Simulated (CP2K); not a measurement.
**Core excitations of chloroallene**

Wanted: line positions and strengths at the Cl L₂,₃ and C K edges of chloroallene.

Main program and level: CP2K 2026.2; linear-response TDDFT with core-valence separation, all-electron GAPW.

## 1. Starting point

Bond lengths: C1–C2 1.299 Å, C2–C3 1.294 Å, C3–Cl4 1.704 Å, C1–H5 1.084 Å, C1–H6 1.084 Å, C3–H7 1.081 Å. Angles: C1–C2–C3 180.0°, C2–C1–H5 120.7°, C2–C1–H6 120.7°, H5–C1–H6 118.6°, C2–C3–Cl4 118.7°, C2–C3–H7 125.9°, Cl4–C3–H7 115.4°.

## 2. Geometry

The start structure is a rough guess, built from the bonding pattern.

Contents of run.inp:

```
&GLOBAL
  PROJECT mol
  RUN_TYPE GEO_OPT
  PRINT_LEVEL LOW
  PREFERRED_DIAG_LIBRARY SCALAPACK
&END GLOBAL
&MOTION
  &GEO_OPT
    OPTIMIZER BFGS
    MAX_ITER 60
    MAX_FORCE 6.0E-4
    MAX_DR 6.0E-3
    RMS_DR 3.0E-3
  &END GEO_OPT
&END MOTION
&FORCE_EVAL
  &DFT
    BASIS_SET_FILE_NAME BASIS_MOLOPT_UZH
    POTENTIAL_FILE_NAME POTENTIAL_UZH
    CHARGE 0
    &MGRID
      CUTOFF 320
      REL_CUTOFF 40
    &END MGRID
    &SCF
      EPS_SCF 1.0E-6
      MAX_SCF 60
    &END SCF
    &XC
      &XC_FUNCTIONAL PBE
      &END XC_FUNCTIONAL
    &END XC
  &END DFT
  &SUBSYS
    &CELL
      ABC 12 12 12
      PERIODIC XYZ
    &END CELL
    &TOPOLOGY
      &CENTER_COORDINATES
      &END CENTER_COORDINATES
    &END TOPOLOGY
    &COORD
      C    -1.348200    0.027500    0.042800
      C    -0.056000   -0.086000   -0.017600
      C     1.231400   -0.199000   -0.077800
      Cl    2.188400    1.182900    0.204000
      H    -1.921800    0.292700   -0.838000
      H    -1.872300   -0.112400    0.981400
      H     1.778400   -1.105700   -0.294700
    &END COORD
    &KIND C
      BASIS_SET TZV2P-MOLOPT-PBE-GTH-q4
      POTENTIAL GTH-PBE-q4
    &END KIND
    &KIND Cl
      BASIS_SET TZV2P-MOLOPT-PBE-GTH-q7
      POTENTIAL GTH-PBE-q7
    &END KIND
    &KIND H
      BASIS_SET TZV2P-MOLOPT-PBE-GTH-q1
      POTENTIAL GTH-PBE-q1
    &END KIND
  &END SUBSYS
&END FORCE_EVAL
```

Run with:

```sh
$ OMP_NUM_THREADS=2 cp2k.psmp -i run.inp -o run.out
```

Numbers of over 12 decimals in the logs are rounded to 6 here.

Log:

```text
 [... set-up and first SCF ...]
    16 DIIS/Diag.  0.17E-06    1.0     0.00000025       -33.7549070469 -2.97E-12
  *** SCF run converged in    16 steps ***
  Electronic density on regular grids:        -22.0000000000        0.0000000000
  Core density on regular grids:               21.9999999982       -0.0000000018
  Total charge density on r-space grids:       -0.0000000018
  Total charge density g-space grids:          -0.0000000018
  Overlap energy of the core charge distribution:               5.26328e-06
[...]
Total charge density on r-space grids:       -0.0000000018
  Total charge density g-space grids:          -0.0000000018
  Overlap energy of the core charge distribution:               4.06733e-06
  Self energy of the core charge distribution:                -77.915736
  Core Hamiltonian energy:                                     21.545419
  Hartree energy:                                              31.711496
  Exchange-correlation energy:                                 -9.098500
  Total energy:                                               -33.757317
 ENERGY| Total FORCE_EVAL ( QS ) energy [hartree]            -33.757317
```

Elapsed: 2 min, on 2 threads of Arm Neoverse V2, shared host; peak memory 0.97 GiB; 3.3 min of CPU time.

The optimisation converged. Bond lengths (Å): C1–C2 1.309, C2–C3 1.308, C3–Cl4 1.751, C–H 1.089 to 1.093.

## 3. Cl L₂,₃ edge, PBEh(45%), aug-pc-1

One atom of each bonding pattern is excited: Cl4 (bonded to C).

Contents of run.inp:

```
&GLOBAL
  PROJECT mol
  RUN_TYPE ENERGY
  PRINT_LEVEL LOW
  PREFERRED_DIAG_LIBRARY SCALAPACK
&END GLOBAL
&FORCE_EVAL
  &DFT
    BASIS_SET_FILE_NAME EMSL_BASIS_SETS
    POTENTIAL_FILE_NAME POTENTIAL
    AUTO_BASIS RI_XAS MEDIUM
    CHARGE 0
    &MGRID
      CUTOFF 300
      REL_CUTOFF 50
      NGRIDS 5
    &END MGRID
    &QS
      METHOD GAPW
    &END QS
    &POISSON
      PERIODIC NONE
      PSOLVER WAVELET
    &END POISSON
    &SCF
      SCF_GUESS ATOMIC
      EPS_SCF 1.0E-07
      MAX_SCF 60
    &END SCF
    &RELATIVISTIC
      METHOD ZORA
      ZORA_TYPE MP
      TRANSFORMATION ATOM
    &END RELATIVISTIC
    &XC
      &XC_FUNCTIONAL
        &HYB_GGA_XC_PBEH
          _BETA 0.45
        &END HYB_GGA_XC_PBEH
      &END XC_FUNCTIONAL
      &HF
        FRACTION 0.45
        &MEMORY
          MAX_MEMORY 4800
        &END MEMORY
      &END HF
    &END XC
    &XAS_TDP
      &DONOR_STATES
        DEFINE_EXCITED BY_INDEX
        ATOM_LIST 4
        STATE_TYPES 2p
        N_SEARCH 8
        LOCALIZE
      &END DONOR_STATES
      TAMM_DANCOFF T
      N_EXCITED 16
      EXCITATIONS RCS_SINGLET
      EXCITATIONS RCS_TRIPLET
      SOC
      GRID Cl 150 200
      &KERNEL
        RI_REGION 3
        &XC_FUNCTIONAL
          &HYB_GGA_XC_PBEH
            _BETA 0.45
          &END HYB_GGA_XC_PBEH
        &END XC_FUNCTIONAL
        &EXACT_EXCHANGE
          FRACTION 0.45
        &END EXACT_EXCHANGE
      &END KERNEL
    &END XAS_TDP
    &LOCALIZE
    &END LOCALIZE
  &END DFT
  &SUBSYS
    &CELL
      ABC 13 13 13
      PERIODIC NONE
    &END CELL
    &TOPOLOGY
      &CENTER_COORDINATES
      &END CENTER_COORDINATES
    &END TOPOLOGY
    &COORD
      C    -1.369794    0.023191    0.039387
      C    -0.064852   -0.063344   -0.012532
      C     1.237471   -0.169302   -0.068102
      Cl    2.312590    1.185711    0.204050
      H    -1.959868    0.264107   -0.848057
      H    -1.912883   -0.140022    0.973386
      H     1.757336   -1.100341   -0.288133
    &END COORD
    &KIND C
      BASIS_SET aug-pc-1
      POTENTIAL ALL
    &END KIND
    &KIND Cl
      BASIS_SET aug-pc-1
      POTENTIAL ALL
    &END KIND
    &KIND H
      BASIS_SET aug-pc-1
      POTENTIAL ALL
    &END KIND
  &END SUBSYS
&END FORCE_EVAL
```

Log:

```text
[banner, memory and clock lines left out]
 [... set-up lines ...]
 [... banner ...]
 TOTAL NUMBERS AND MAXIMUM NUMBERS
  Total number of            - Atomic kinds:                                   3
                             - Atoms:                                          7
                             - Shell sets:                                    47
                             - Shells:                                        53
                             - Primitive Cartesian functions:                 89
                             - Cartesian basis functions:                    131
                             - Spherical basis functions:                    123
  Maximum angular momentum of the orbital basis functions:                     2
 SCF PARAMETERS         Density guess:                                    ATOMIC
                        max_scf:                                              60
                        max_scf_history:                                       0
                        max_diis:                                              4
                        eps_scf:                                        1.00E-07
                        eps_scf_history:                                0.00E+00
                        eps_diis:                                       1.00E-01
                        eps_eigval:                                     1.00E-05
                        level_shift [a.u.]:                             0.000000
                        Mixing method:                           DIRECT_P_MIXING
                        No outer SCF
 Extrapolation method: initial_guess
 Number of electrons:                                                         38
 Number of occupied orbitals:                                                 19
 Number of molecular orbitals:                                                19
 Number of orbital functions:                                                123
 Number of independent orbital functions:                                    123
 SCF WAVEFUNCTION OPTIMIZATION
  Step     Update method      Time    Convergence         Total energy    Change
     1 P_Mix/Diag. 0.40E+00    5.4     0.37442567      -578.8713903034 -5.79E+02
     2 P_Mix/Diag. 0.40E+00    1.9     0.24697193      -578.4331294290  4.38E-01
     3 P_Mix/Diag. 0.40E+00    1.9     0.15798123      -578.2407137531  1.92E-01
     4 P_Mix/Diag. 0.40E+00    1.9     0.11493031      -578.1521429449  8.86E-02
     5 P_Mix/Diag. 0.40E+00    1.9     0.08057130      -578.1090330916  4.31E-02
     6 DIIS/Diag.  0.44E-02    1.9     0.06695362      -578.0869036591  2.21E-02
     7 DIIS/Diag.  0.62E-03    1.9     0.00130597      -578.0593131591  2.76E-02
     8 DIIS/Diag.  0.11E-02    1.9     0.00316408      -578.0593105482  2.61E-06
     9 DIIS/Diag.  0.25E-03    1.9     0.00037595      -578.0593146947 -4.15E-06
    10 DIIS/Diag.  0.33E-04    1.9     0.00002744      -578.0593148223 -1.28E-07
    11 DIIS/Diag.  0.99E-05    1.8     0.00000555      -578.0593148241 -1.84E-09
    12 DIIS/Diag.  0.39E-05    1.8     0.00000323      -578.0593148242 -1.27E-10
    13 DIIS/Diag.  0.28E-05    1.8     0.00000139      -578.0593148242 -1.27E-11
    14 DIIS/Diag.  0.69E-06    1.9     0.00000064      -578.0593148242 -2.96E-12
    15 DIIS/Diag.  0.31E-06    1.9     0.00000026      -578.0593148242 -1.48E-12
    16 DIIS/Diag.  0.80E-07    1.8     0.00000005      -578.0593148242  0.00E+00
  *** SCF run converged in    16 steps ***
  Electronic density on regular grids:        -25.6546004666       12.3453995334
  Core density on regular grids:               38.0000000000       -0.0000000000
  Hard and soft densities (Lebedev):         -183.4731580231     -171.1277589356
  Total Rho_soft + Rho1_hard - Rho1_soft      -37.9999995540
  Total charge density (r-space):               0.0000004460
  Total Rho_soft + Rho0_soft (g-space):        -0.0000001735
  Overlap energy of the core charge distribution:               1.82819e-05
  Self energy of the core charge distribution:               -290.412088
  Core Hamiltonian energy:                                   -288.445708
  Hartree energy:                                              90.280534
  Exchange-correlation energy:                                 -7.289793
  Hartree-Fock Exchange energy:                               -19.828970
  GAPW| Exc from hard and soft atomic rho1:                   -18.187301
  GAPW| local Eh = 1 center integrals:                        -44.176006
  Total energy:                                              -578.059315
  !===========================================================================!
  !                              XAS TDP                                      !
  !    Starting TDDFPT driven X-rays absorption spectroscopy calculations     !
  !===========================================================================!
  # Create and initialize the XAS_TDP environment
 LOCALIZE| The spread relative to a set of orbitals is computed
 LOCALIZE| Orbitals to be localized: Those with index between          1 and        8
 LOCALIZE| Spread defined by the Berry phase operator
 LOCALIZE| Optimal unitary transformation generated by Jacobi algorithm
  XAS_TDP| Reference calculation: Restricted Closed-Shell Kohn-Sham
  XAS_TDP| Tamm-Dancoff Approximation (TDA): On
  XAS_TDP| Transition Dipole Representation: VELOCITY
  XAS_TDP| EPS_PGF_XAS: 1.0E-05 (= EPS_PGF_ORB)
  XAS_TDP| EPS_FILTER: 1.0E-10
  XAS_TDP| Radial Grid(s) Info: Kind,  na,  nr
                                  Cl, 150, 200
  XAS_TDP| RI Region's Radius:  3.00 Ang
  XAS_TDP| XC Kernel Functional(s) used for the kernel:
 [... set-up lines ...]
  XAS_TDP| Exact Exchange Kernel: Yes
  EXACT_EXCHANGE| Scale: 0.450
  EXACT_EXCHANGE| Potential : Coulomb
  EXACT_EXCHANGE| EPS_SCREENING: 1.0E-08
  XAS_TDP| Overlap matrix occupation:  1.00
  # Localizing core orbitals for better identification
    Spread Functional     sum_in -w_i ln(|z_in|^2)    sum_in w_i(1-|z_in|^2)
                          sum_in w_i(1-|z_in|^2)/n
    Initial Spread (Berry) :                 1.2262234567        1.2235102967
                                             0.1529387871
    Localization by iterative Jacobi rotation
    Localization  for spin   1 converged in   6468 iterations
    Spread Functional     sum_in -w_i ln(|z_in|^2)    sum_in w_i(1-|z_in|^2)
                          sum_in w_i(1-|z_in|^2)/n
    Total Spread (Berry) :                   0.9800036862        0.9784451030
                                             0.1223056379
  # Diagonalize localized MOs wrt the KS matrix in the subspace of each excited
    atom for better donor state identification.
  # Assign the relevant subset of the    8  lowest energy MOs to excited atoms
                    Associated    Associated        Distance to   MO spread (Ang^2)
  Spin  MO index    atom index     atom kind    MO center (Ang)   -w_i ln(|z_ij|^2)
     1         1             4            Cl          1.351E-06           3.130E-03
     1         5             4            Cl          1.598E-03           6.536E-02
     1         6             4            Cl          1.508E-03           5.755E-02
     1         7             4            Cl          1.874E-05           5.747E-02
     1         8             4            Cl          1.830E-05           5.744E-02
  # Integrating the xc kernel on the atomic grids ...
      Excited atom, natoms in RI_REGION:
                 4                    4
  # Computing the RI 3-center Coulomb integrals ...
  # Computing the RI 3-center Exchange integrals for batch    1(/   1) of 1 atoms of kind: Cl
  # Start of calculations for donor state of type 2p for atom   4 of kind Cl
    The following localized MO(s) have been associated with the donor state(s)
    based on the overlap with the components of a minimal STO basis:
                                             Spin   MO index     overlap(sum)
                                                1          6          1.53877
                                                1          7          1.52528
                                                1          8          1.19646
    The next best overlap for spin 1 is 0.00952 for MO with index    5
    Mulliken population analysis retricted to the associated MO(s) yields:
                                                  Spin  MO index     charge
                                                     1         6      1.000
                                                     1         7      1.000
                                                     1         8      1.001
    Calculations done:
    First singlet XAS excitation energy (eV):                199.289660
    First triplet XAS excitation energy (eV):                199.063593
    First SOC XAS excitation energy (eV):                    198.541801
  !===========================================================================!
  !     End of TDDFPT driven X-rays absorption spectroscopy calculations      !
  !===========================================================================!
 ENERGY| Total FORCE_EVAL ( QS ) energy [hartree]           -578.059315
```

Elapsed: 40 s, on 2 threads; peak memory 1.4 GiB; 66 s of CPU time.

123 basis functions. The leading line of an atom is its first one with 35 % of the strongest within 2.5 eV of its lowest line over the strength cut. The first lines with a strength over 0.0003, states within 0.01 eV together:

```
             atom  energy (eV)  states  strength, one atom
Cl4 (bonded to C)       198.69       2              0.0060
                        200.21       2              0.0039
                        201.12       1              0.0004
                        201.66       1              0.0015
                        202.17       2              0.0013
                        202.31       3              0.0007
                        202.62       3              0.0003
```

Broadened with Gaussians of full width 0.5 eV, alike atoms added (oscillator strength per eV; rows of zeros left out):

```
E (eV)    sum
198.25  0.001
198.50  0.008
198.75  0.011
199.00  0.004
199.75  0.001
200.00  0.005
200.25  0.007
200.50  0.003
200.75  0.001
201.00  0.001
201.25  0.002
201.50  0.003
201.75  0.003
202.00  0.003
202.25  0.004
202.50  0.003
202.75  0.002
203.00  0.004
203.25  0.004
203.50  0.003
203.75  0.003
204.00  0.003
204.25  0.002
204.50  0.004
204.75  0.005
205.00  0.003
205.25  0.002
205.50  0.001
205.75  0.003
206.00  0.003
206.25  0.002
```

## 4. GW2X correction, Cl L₂,₃ edge

Changed: GW2X switched on. The orbitals of the earlier run with this functional and basis are copied in, so most of the SCF is skipped.

run.inp, as its differences from that of step 3:

```diff
@@ -25,3 +25,3 @@
     &SCF
-      SCF_GUESS ATOMIC
+      SCF_GUESS RESTART
       EPS_SCF 1.0E-07
@@ -72,2 +72,4 @@
       &END KERNEL
+      &GW2X
+      &END GW2X
     &END XAS_TDP
```

Log:

```text
 [... SCF ...]
 Total energy:                                              -578.059315
 [...]
  # Start of calculations for donor state of type 2p for atom   4 of kind Cl
    The following localized MO(s) have been associated with the donor state(s)
    based on the overlap with the components of a minimal STO basis:
                                             Spin   MO index     overlap(sum)
                                                1          6          1.53877
                                                1          7          1.52528
                                                1          8          1.19646
    The next best overlap for spin 1 is 0.00952 for MO with index    5
    Mulliken population analysis retricted to the associated MO(s) yields:
                                                  Spin  MO index     charge
                                                     1         6      1.000
                                                     1         7      1.000
                                                     1         8      1.001
    - GW2X correction for donor MO with spin  1 and MO index    6:
                             iteration                convergence (eV)
                                     1                        9.874881
                                     2                        1.142463
                                     3                        0.006980
      Final GW2X shift for this donor MO (eV):   3.550446
    - GW2X correction for donor MO with spin  1 and MO index    7:
                             iteration                convergence (eV)
                                     1                        9.920823
[...]
Final GW2X shift for this donor MO (eV):   3.647218
    - GW2X correction for donor MO with spin  1 and MO index    8:
                             iteration                convergence (eV)
[...]
2                        1.156797
                                     3                        0.007158
      Final GW2X shift for this donor MO (eV):   3.643975
    Calculations done:
    First singlet XAS excitation energy (eV):                202.933603
    First triplet XAS excitation energy (eV):                202.638209
    First SOC XAS excitation energy (eV):                    202.137802
    Ionization potentials for XPS (GW2X + SOC):              208.509293
                                                             207.090264
                                                             206.935996
  !===========================================================================!
  !     End of TDDFPT driven X-rays absorption spectroscopy calculations      !
  !===========================================================================!
 ENERGY| Total FORCE_EVAL ( QS ) energy [hartree]           -576.817629
```

Elapsed: 13 s, on 2 threads; peak memory 1.4 GiB.

The closing ENERGY line (-576.818 Ha) differs from the SCF total energy (-578.059 Ha); it is printed after the GW2X step and isn't used here.

The lowest line over the strength cut lies at 202.32 eV, against 198.69 eV (PBEh(45%), aug-pc-1).

Core ionisation energies at this level: Cl4 206.94/207.09/208.51 eV; the 2p½ level lies 1.50 eV above the 2p3/2 pair.

(Part 1 of 3 ends here.)

[Banner, clock and machine lines of the logs are left out without a mark of their own.]

[Logs are printed without paths, hosts, clocks, repeated set-up lines and the standing remarks that a program may print on its own settings, such as how far it seeks lower states.]

[Hosts, paths, dates, database ids (printed as entryN), source tags and the programs' standing remarks are cut or masked in the printed files.]
